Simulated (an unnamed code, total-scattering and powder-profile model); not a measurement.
## A powder scan of MgCr

Simulated profile: kinematic lines, pseudo-Voigt shape with a Gaussian part from the instrument and a Lorentzian part 0.9λ/(D cos θ) + 4ε tan θ from the sample; no absorption or asymmetry.

Set-up: Cu Kα1 X-rays, λ = 1.5406 Å; 5° to 90° in steps of 0.02°; instrument width H² = U tan²θ + V tan θ + W with U = 0.0207, V = -0.0023, W = 0.00534 deg²; strongest peak 3000 counts, Poisson noise, background 5 % of it at low angle. The phase is pure MgCr. The structure is made up (other elements in a known structure type) and was relaxed with DFT (PBEsol) in that symmetry; it need not be stable. Peaks picked from the smoothed scan:

```
2θ (°)  height  FWHM (°)
27.210    19.0     0.355
38.865   100.0     0.366
48.096     4.0     0.395
56.111    13.4     0.406
63.499     3.9     0.413
70.356    21.7     0.448
83.385     6.2     0.463
```

Picked widths are read at half the prominence, so those of peaks with close neighbours or at the end of the range are artefacts.

Q: What cell do the peaks give, and how far can it be trusted?

On cubic axes (1/d² = (h² + k² + l²)/a²) the peaks free of neighbours at other d are 27.210° = 100, 38.865° = 110, 48.096° = 111, 56.111° = 200, 63.499° = 210, 70.356° = 211, 83.385° = 220. Least squares on the picked positions gives a = 3.2749 Å, r.m.s. 0.0173° in 2θ.

The simulation used a = 3.2748 Å in Pm-3m, with crystallites of 25 nm; 8 lines above 0.2 % of the strongest lie in the range and 7 maxima were picked. The fitted edges miss the true ones by up to 0.0002 Å.

In the true structure no condition holds for general hkl: the lattice is primitive. The space group sets no further condition on zones or rows. Absences alone leave P23, Pm-3, P432, P-43m and Pm-3m; intensities must choose among them.

Run time: 2.6 s on 4 threads of Intel Xeon 6975P-C (Granite Rapids), shared host (unnamed code, cell relaxation, PBEsol, spin-polarised, MgCr, 2 atoms, k-mesh 8×8×8, cutoff 420 eV).

[Logs are printed without paths, hosts, clocks, repeated set-up lines and the standing remarks that a program may print on its own settings, such as how far it seeks lower states.]

[A formula made up here can match a known compound.]
